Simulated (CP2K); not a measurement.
# Core excitations of formylacetaldehyde

Wanted: line positions and strengths at the O K edge of formylacetaldehyde.

Main program and level: CP2K 2026.2; linear-response TDDFT with core-valence separation, all-electron GAPW.

## 1. The structure

Bond lengths: O1–C2 1.227 Å, C2–C3 1.497 Å, C3–C4 1.497 Å, C4–O5 1.229 Å, C2–H6 1.104 Å, C3–H7 1.094 Å, C3–H8 1.094 Å, C4–H9 1.104 Å. Angles: O1–C2–C3 124.1°, O1–C2–H6 120.6°, C3–C2–H6 115.3°, C2–C3–C4 113.4°, C2–C3–H7 108.1°, C2–C3–H8 108.2°, C4–C3–H7 108.6°, C4–C3–H8 109.1°, H7–C3–H8 109.3°, C3–C4–O5 122.6°, C3–C4–H9 116.5°, O5–C4–H9 120.7°.

## 2. Relaxing the start structure

The start structure is a rough guess, built from the bonding pattern.

run.inp

```
&GLOBAL
  PROJECT mol
  RUN_TYPE GEO_OPT
  PRINT_LEVEL LOW
  PREFERRED_DIAG_LIBRARY SCALAPACK
&END GLOBAL
&MOTION
  &GEO_OPT
    OPTIMIZER BFGS
    MAX_ITER 60
    MAX_FORCE 6.0E-4
    MAX_DR 6.0E-3
    RMS_DR 3.0E-3
  &END GEO_OPT
&END MOTION
&FORCE_EVAL
  &DFT
    BASIS_SET_FILE_NAME BASIS_MOLOPT_UZH
    POTENTIAL_FILE_NAME POTENTIAL_UZH
    CHARGE 0
    &MGRID
      CUTOFF 320
      REL_CUTOFF 40
    &END MGRID
    &SCF
      EPS_SCF 1.0E-6
      MAX_SCF 60
    &END SCF
    &XC
      &XC_FUNCTIONAL PBE
      &END XC_FUNCTIONAL
    &END XC
  &END DFT
  &SUBSYS
    &CELL
      ABC 12 12 12
      PERIODIC XYZ
    &END CELL
    &TOPOLOGY
      &CENTER_COORDINATES
      &END CENTER_COORDINATES
    &END TOPOLOGY
    &COORD
      O    -1.361900   -1.344700   -0.488600
      C    -1.267300   -0.170000   -0.148600
      C     0.033100    0.531900    0.089000
      C     1.215000   -0.387300    0.082800
      O     2.157700   -0.258200    0.860300
      H    -2.169500    0.454300   -0.029500
      H     0.166100    1.277400   -0.699900
      H    -0.022400    1.036600    1.058100
      H     1.249200   -1.140000   -0.723700
    &END COORD
    &KIND O
      BASIS_SET TZV2P-MOLOPT-PBE-GTH-q6
      POTENTIAL GTH-PBE-q6
    &END KIND
    &KIND C
      BASIS_SET TZV2P-MOLOPT-PBE-GTH-q4
      POTENTIAL GTH-PBE-q4
    &END KIND
    &KIND H
      BASIS_SET TZV2P-MOLOPT-PBE-GTH-q1
      POTENTIAL GTH-PBE-q1
    &END KIND
  &END SUBSYS
&END FORCE_EVAL
```

The run is started by

```
$ OMP_NUM_THREADS=2 cp2k.psmp -i run.inp -o run.out
```

Numbers of over 12 decimals in the logs are rounded to 6 here.

Output:

```text
 [... set-up and first SCF ...]
    16 DIIS/Diag.  0.11E-05    1.2     0.00000098       -51.4518458888 -3.63E-11
  *** SCF run converged in    16 steps ***
  Electronic density on regular grids:        -27.9999999812        0.0000000188
  Core density on regular grids:               27.9999999985       -0.0000000015
  Total charge density on r-space grids:        0.0000000173
  Total charge density g-space grids:           0.0000000173
  Overlap energy of the core charge distribution:               1.63701e-06
[...]
Total charge density on r-space grids:        0.0000000667
  Total charge density g-space grids:           0.0000000667
  Overlap energy of the core charge distribution:               1.50785e-06
  Self energy of the core charge distribution:               -128.703698
  Core Hamiltonian energy:                                     38.033827
  Hartree energy:                                              52.781601
  Exchange-correlation energy:                                -13.565703
  Total energy:                                               -51.453972
 ENERGY| Total FORCE_EVAL ( QS ) energy [hartree]            -51.453972
```

Wall time 3.3 min (2 threads of Arm Neoverse V1, shared host); peak memory 1 GiB; 5.2 min of CPU time.

The optimisation converged. Bond lengths (Å): O1–C2 1.220, C2–C3 1.514, C3–C4 1.514, C4–O5 1.219, C–H 1.101 to 1.118.

## 3. O K edge, PBEh(45%), aug-cc-pVDZ

One atom of each bonding pattern is excited: O1 (bonded to C). In this conformer some atoms with the same bonds differ in their surroundings; their lines aren't computed.

run.inp

```
&GLOBAL
  PROJECT mol
  RUN_TYPE ENERGY
  PRINT_LEVEL LOW
  PREFERRED_DIAG_LIBRARY SCALAPACK
&END GLOBAL
&FORCE_EVAL
  &DFT
    BASIS_SET_FILE_NAME EMSL_BASIS_SETS
    POTENTIAL_FILE_NAME POTENTIAL
    AUTO_BASIS RI_XAS MEDIUM
    CHARGE 0
    &MGRID
      CUTOFF 300
      REL_CUTOFF 50
      NGRIDS 5
    &END MGRID
    &QS
      METHOD GAPW
    &END QS
    &POISSON
      PERIODIC NONE
      PSOLVER WAVELET
    &END POISSON
    &SCF
      SCF_GUESS ATOMIC
      EPS_SCF 1.0E-07
      MAX_SCF 60
    &END SCF
    &XC
      &XC_FUNCTIONAL
        &HYB_GGA_XC_PBEH
          _BETA 0.45
        &END HYB_GGA_XC_PBEH
      &END XC_FUNCTIONAL
      &HF
        FRACTION 0.45
        &MEMORY
          MAX_MEMORY 4800
        &END MEMORY
      &END HF
    &END XC
    &XAS_TDP
      &DONOR_STATES
        DEFINE_EXCITED BY_INDEX
        ATOM_LIST 1
        STATE_TYPES 1s
        N_SEARCH 5
        LOCALIZE
      &END DONOR_STATES
      TAMM_DANCOFF T
      N_EXCITED 30
      GRID O 150 200
      &KERNEL
        RI_REGION 3
        &XC_FUNCTIONAL
          &HYB_GGA_XC_PBEH
            _BETA 0.45
          &END HYB_GGA_XC_PBEH
        &END XC_FUNCTIONAL
        &EXACT_EXCHANGE
          FRACTION 0.45
        &END EXACT_EXCHANGE
      &END KERNEL
    &END XAS_TDP
    &LOCALIZE
    &END LOCALIZE
  &END DFT
  &SUBSYS
    &CELL
      ABC 13 13 13
      PERIODIC NONE
    &END CELL
    &TOPOLOGY
      &CENTER_COORDINATES
      &END CENTER_COORDINATES
    &END TOPOLOGY
    &COORD
      O    -1.382305   -1.345571   -0.493631
      C    -1.281199   -0.179149   -0.152399
      C     0.035345    0.523398    0.104207
      C     1.247263   -0.382939    0.062775
      O     2.178522   -0.277311    0.842373
      H    -2.191042    0.453579   -0.006543
      H     0.148560    1.295427   -0.681318
      H    -0.000295    1.074642    1.056265
      H     1.245151   -1.162076   -0.731729
    &END COORD
    &KIND O
      BASIS_SET aug-cc-pVDZ
      POTENTIAL ALL
    &END KIND
    &KIND C
      BASIS_SET aug-cc-pVDZ
      POTENTIAL ALL
    &END KIND
    &KIND H
      BASIS_SET aug-cc-pVDZ
      POTENTIAL ALL
    &END KIND
  &END SUBSYS
&END FORCE_EVAL
```

Output:

```text
[banner, memory and clock lines left out]
 [... set-up lines ...]
 [... banner ...]
 TOTAL NUMBERS AND MAXIMUM NUMBERS
  Total number of            - Atomic kinds:                                   3
                             - Atoms:                                          9
                             - Shell sets:                                    60
                             - Shells:                                        65
                             - Primitive Cartesian functions:                113
                             - Cartesian basis functions:                    161
                             - Spherical basis functions:                    151
  Maximum angular momentum of the orbital basis functions:                     2
 SCF PARAMETERS         Density guess:                                    ATOMIC
                        max_scf:                                              60
                        max_scf_history:                                       0
                        max_diis:                                              4
                        eps_scf:                                        1.00E-07
                        eps_scf_history:                                0.00E+00
                        eps_diis:                                       1.00E-01
                        eps_eigval:                                     1.00E-05
                        level_shift [a.u.]:                             0.000000
                        Mixing method:                           DIRECT_P_MIXING
                        No outer SCF
 Extrapolation method: initial_guess
 Number of electrons:                                                         38
 Number of occupied orbitals:                                                 19
 Number of molecular orbitals:                                                19
 Number of orbital functions:                                                151
 Number of independent orbital functions:                                    151
 SCF WAVEFUNCTION OPTIMIZATION
  Step     Update method      Time    Convergence         Total energy    Change
     1 P_Mix/Diag. 0.40E+00    9.3     0.34721176      -267.9106682662 -2.68E+02
     2 P_Mix/Diag. 0.40E+00    2.7     0.21660485      -267.3357233845  5.75E-01
     3 P_Mix/Diag. 0.40E+00    2.7     0.14551209      -267.0950772091  2.41E-01
     4 P_Mix/Diag. 0.40E+00    2.7     0.09448685      -266.9895161278  1.06E-01
     5 DIIS/Diag.  0.72E-02    2.7     0.07440084      -266.9406022403  4.89E-02
     6 DIIS/Diag.  0.68E-02    2.7     0.01517544      -266.8886234950  5.20E-02
     7 DIIS/Diag.  0.21E-01    2.7     0.02203627      -266.8877199851  9.04E-04
     8 DIIS/Diag.  0.11E-02    2.7     0.00277310      -266.8887414494 -1.02E-03
     9 DIIS/Diag.  0.85E-03    2.7     0.00112615      -266.8887448452 -3.40E-06
    10 DIIS/Diag.  0.80E-04    2.6     0.00003896      -266.8887468443 -2.00E-06
    11 DIIS/Diag.  0.28E-04    2.6     0.00002876      -266.8887468558 -1.15E-08
    12 DIIS/Diag.  0.16E-04    2.6     0.00000856      -266.8887468584 -2.64E-09
    13 DIIS/Diag.  0.14E-04    2.7     0.00000877      -266.8887468586 -1.74E-10
    14 DIIS/Diag.  0.56E-05    2.7     0.00000219      -266.8887468587 -1.19E-10
    15 DIIS/Diag.  0.27E-05    2.7     0.00000186      -266.8887468587 -1.50E-11
    16 DIIS/Diag.  0.69E-06    2.7     0.00000051      -266.8887468588 -8.87E-12
    17 DIIS/Diag.  0.37E-06    2.6     0.00000069      -266.8887468588 -1.76E-12
    18 DIIS/Diag.  0.34E-06    2.6     0.00000016      -266.8887468588 -2.84E-13
    19 DIIS/Diag.  0.33E-06    2.6     0.00000023      -266.8887468588  2.84E-13
    20 DIIS/Diag.  0.98E-07    2.7     0.00000003      -266.8887468588 -2.84E-13
  *** SCF run converged in    20 steps ***
  Electronic density on regular grids:        -28.7195750295        9.2804249705
  Core density on regular grids:               38.0000000000       -0.0000000000
  Hard and soft densities (Lebedev):         -176.1893965078     -166.9089710124
  Total Rho_soft + Rho1_hard - Rho1_soft      -38.0000005249
  Total charge density (r-space):              -0.0000005249
  Total Rho_soft + Rho0_soft (g-space):        -0.0000005937
  Overlap energy of the core charge distribution:               5.29956e-06
  Self energy of the core charge distribution:               -238.800376
  Core Hamiltonian energy:                                    -33.248577
  Hartree energy:                                              80.302040
  Exchange-correlation energy:                                 -8.275513
  Hartree-Fock Exchange energy:                               -14.998575
  GAPW| Exc from hard and soft atomic rho1:                   -11.287227
  GAPW| local Eh = 1 center integrals:                        -40.580524
  Total energy:                                              -266.888747
  !===========================================================================!
  !                              XAS TDP                                      !
  !    Starting TDDFPT driven X-rays absorption spectroscopy calculations     !
  !===========================================================================!
  # Create and initialize the XAS_TDP environment
 LOCALIZE| The spread relative to a set of orbitals is computed
 LOCALIZE| Orbitals to be localized: Those with index between          1 and        5
 LOCALIZE| Spread defined by the Berry phase operator
 LOCALIZE| Optimal unitary transformation generated by Jacobi algorithm
  XAS_TDP| Reference calculation: Restricted Closed-Shell Kohn-Sham
  XAS_TDP| Tamm-Dancoff Approximation (TDA): On
  XAS_TDP| Transition Dipole Representation: VELOCITY
  XAS_TDP| EPS_PGF_XAS: 1.0E-05 (= EPS_PGF_ORB)
  XAS_TDP| EPS_FILTER: 1.0E-10
  XAS_TDP| Radial Grid(s) Info: Kind,  na,  nr
                                   O, 150, 200
  XAS_TDP| RI Region's Radius:  3.00 Ang
  XAS_TDP| XC Kernel Functional(s) used for the kernel:
 [... set-up lines ...]
  XAS_TDP| Exact Exchange Kernel: Yes
  EXACT_EXCHANGE| Scale: 0.450
  EXACT_EXCHANGE| Potential : Coulomb
  EXACT_EXCHANGE| EPS_SCREENING: 1.0E-08
  XAS_TDP| Overlap matrix occupation:  1.00
  # Localizing core orbitals for better identification
    Spread Functional     sum_in -w_i ln(|z_in|^2)    sum_in w_i(1-|z_in|^2)
                          sum_in w_i(1-|z_in|^2)/n
    Initial Spread (Berry) :                 0.4023621904        0.4019829539
                                             0.0803965908
    Localization by iterative Jacobi rotation
    Localization  for spin   1 converged in      2 iterations
    Spread Functional     sum_in -w_i ln(|z_in|^2)    sum_in w_i(1-|z_in|^2)
                          sum_in w_i(1-|z_in|^2)/n
    Total Spread (Berry) :                   0.4021783446        0.4017995022
                                             0.0803599004
  # Diagonalize localized MOs wrt the KS matrix in the subspace of each excited
    atom for better donor state identification.
  # Assign the relevant subset of the    5  lowest energy MOs to excited atoms
                    Associated    Associated        Distance to   MO spread (Ang^2)
  Spin  MO index    atom index     atom kind    MO center (Ang)   -w_i ln(|z_ij|^2)
     1         1             1             O          1.294E-04           1.498E-02
  # Integrating the xc kernel on the atomic grids ...
      Excited atom, natoms in RI_REGION:
                 1                    6
  # Computing the RI 3-center Coulomb integrals ...
  # Computing the RI 3-center Exchange integrals for batch    1(/   1) of 1 atoms of kind: O
  # Start of calculations for donor state of type 1s for atom   1 of kind O
    The following localized MO(s) have been associated with the donor state(s)
    based on the overlap with the components of a minimal STO basis:
                                             Spin   MO index     overlap(sum)
                                                1          1          0.99617
    The next best overlap for spin 1 is 0.00000 for MO with index    1
    Mulliken population analysis retricted to the associated MO(s) yields:
                                                  Spin  MO index     charge
                                                     1         1      0.996
    Calculations done:
    First singlet XAS excitation energy (eV):                526.418051
  !===========================================================================!
  !     End of TDDFPT driven X-rays absorption spectroscopy calculations      !
  !===========================================================================!
 ENERGY| Total FORCE_EVAL ( QS ) energy [hartree]           -266.888747
```

Run time: 66 s. Hardware: 2 threads; peak memory 1.5 GiB.

151 basis functions. The leading line of an atom is its first one with 35 % of the strongest within 2.5 eV of its lowest line over the strength cut. The first lines with a strength over 0.0015, states within 0.01 eV together:

| atom | energy (eV) | states | strength, one atom |
| --- | --- | --- | --- |
| O1 (bonded to C) | 526.42 | 1 | 0.0467 |
|  | 533.56 | 1 | 0.0038 |
|  | 534.41 | 1 | 0.0017 |
|  | 534.86 | 1 | 0.0047 |
|  | 535.02 | 1 | 0.0023 |
|  | 535.84 | 1 | 0.0025 |
|  | 535.99 | 1 | 0.0064 |

On this uncorrected scale the thresholds (GW2X ionisation energy less its shift, from the run below) lie at O1 533.8 eV; lines above them are discretised continuum.

Broadened with Gaussians of full width 0.5 eV, alike atoms added (oscillator strength per eV; rows of zeros left out):

| E (eV) | sum |
| --- | --- |
| 525.75 | 0.001 |
| 526.00 | 0.013 |
| 526.25 | 0.064 |
| 526.50 | 0.081 |
| 526.75 | 0.026 |
| 527.00 | 0.002 |
| 531.00 | 0.001 |
| 531.25 | 0.001 |
| 532.00 | 0.001 |
| 532.25 | 0.001 |
| 532.50 | 0.002 |
| 532.75 | 0.002 |
| 533.00 | 0.003 |
| 533.25 | 0.004 |
| 533.50 | 0.007 |
| 533.75 | 0.006 |
| 534.00 | 0.004 |
| 534.25 | 0.005 |
| 534.50 | 0.006 |
| 534.75 | 0.011 |
| 535.00 | 0.011 |
| 535.25 | 0.005 |
| 535.50 | 0.004 |
| 535.75 | 0.012 |
| 536.00 | 0.017 |
| 536.25 | 0.011 |
| 536.50 | 0.008 |
| 536.75 | 0.010 |
| 537.00 | 0.015 |
| 537.25 | 0.013 |
| 537.50 | 0.011 |
| 537.75 | 0.015 |
| 538.00 | 0.015 |
| 538.25 | 0.015 |
| 538.50 | 0.016 |
| 538.75 | 0.007 |
| 539.00 | 0.002 |
| 539.25 | 0.001 |
| 539.50 | 0.001 |
| 539.75 | 0.003 |
| 540.00 | 0.005 |

## 4. GW2X correction, O K edge

Changed: GW2X switched on. The orbitals of the earlier run with this functional and basis are copied in, so most of the SCF is skipped.

Edit run.inp of step 3 so:

```diff
@@ -25,3 +25,3 @@
     &SCF
-      SCF_GUESS ATOMIC
+      SCF_GUESS RESTART
       EPS_SCF 1.0E-07
@@ -64,2 +64,4 @@
       &END KERNEL
+      &GW2X
+      &END GW2X
     &END XAS_TDP
```

Output:

```text
 [... SCF ...]
 Total energy:                                              -266.888747
 [...]
  # Start of calculations for donor state of type 1s for atom   1 of kind O
    The following localized MO(s) have been associated with the donor state(s)
    based on the overlap with the components of a minimal STO basis:
                                             Spin   MO index     overlap(sum)
                                                1          1          0.99617
    The next best overlap for spin 1 is 0.00000 for MO with index    1
    Mulliken population analysis retricted to the associated MO(s) yields:
                                                  Spin  MO index     charge
                                                     1         1      0.996
    - GW2X correction for donor MO with spin  1 and MO index    1:
                             iteration                convergence (eV)
                                     1                       16.326453
                                     2                        5.010651
                                     3                        0.155125
                                     4                        0.000119
      Final GW2X shift for this donor MO (eV):   5.031086
    Calculations done:
    First singlet XAS excitation energy (eV):                531.449138
    Ionization potentials for XPS (GW2X):                    538.783967
  !===========================================================================!
  !     End of TDDFPT driven X-rays absorption spectroscopy calculations      !
  !===========================================================================!
 ENERGY| Total FORCE_EVAL ( QS ) energy [hartree]           -265.657599
```

The job ended after 17 s (2 threads; peak memory 1.5 GiB).

The closing ENERGY line (-265.658 Ha) differs from the SCF total energy (-266.889 Ha); it is printed after the GW2X step and isn't used here.

Against PBEh(45%) in aug-cc-pVDZ, the leading line moves by +5.03 eV, to 531.45 eV.

| atom | GW2X shift (eV) | core ionisation energy (eV) | leading line (eV) | term value (eV) |
| --- | --- | --- | --- | --- |
| O1 | 5.03 | 538.78 | 531.45 | 7.33 |

## 5. Another functional, O K edge

Changed: functional from PBEh(45%) to PBEh(60%).

Edit run.inp of step 3 so:

```diff
@@ -32,3 +32,3 @@
         &HYB_GGA_XC_PBEH
-          _BETA 0.45
+          _BETA 0.60
         &END HYB_GGA_XC_PBEH
@@ -36,3 +36,3 @@
       &HF
-        FRACTION 0.45
+        FRACTION 0.6
         &MEMORY
@@ -57,3 +57,3 @@
           &HYB_GGA_XC_PBEH
-            _BETA 0.45
+            _BETA 0.60
           &END HYB_GGA_XC_PBEH
@@ -61,3 +61,3 @@
         &EXACT_EXCHANGE
-          FRACTION 0.45
+          FRACTION 0.6
         &END EXACT_EXCHANGE
```

Output:

```text
 [... SCF ...]
 Total energy:                                              -266.897776
 [...]
  # Start of calculations for donor state of type 1s for atom   1 of kind O
    The following localized MO(s) have been associated with the donor state(s)
    based on the overlap with the components of a minimal STO basis:
                                             Spin   MO index     overlap(sum)
                                                1          1          0.99668
    The next best overlap for spin 1 is 0.00000 for MO with index    1
    Mulliken population analysis retricted to the associated MO(s) yields:
                                                  Spin  MO index     charge
                                                     1         1      0.997
    Calculations done:
    First singlet XAS excitation energy (eV):                531.972036
  !===========================================================================!
  !     End of TDDFPT driven X-rays absorption spectroscopy calculations      !
  !===========================================================================!
 ENERGY| Total FORCE_EVAL ( QS ) energy [hartree]           -266.897776
```

It took 64 s on 2 threads; peak memory 1.5 GiB.

Against PBEh(45%) in aug-cc-pVDZ, the leading line moves by +5.55 eV, to 531.97 eV; the strength of O1's goes from 0.0467 to 0.0519. The next line of O1 over the strength cut lies 8.09 eV higher, against 7.14.

[end of part 1 of 2]

[Banner, clock and machine lines of the logs are left out without a mark of their own.]

[Logs are printed without paths, hosts, clocks, repeated set-up lines and the standing remarks that a program may print on its own settings, such as how far it seeks lower states.]

[Hosts, paths, dates, database ids (printed as entryN), source tags and the programs' standing remarks are cut or masked in the printed files.]
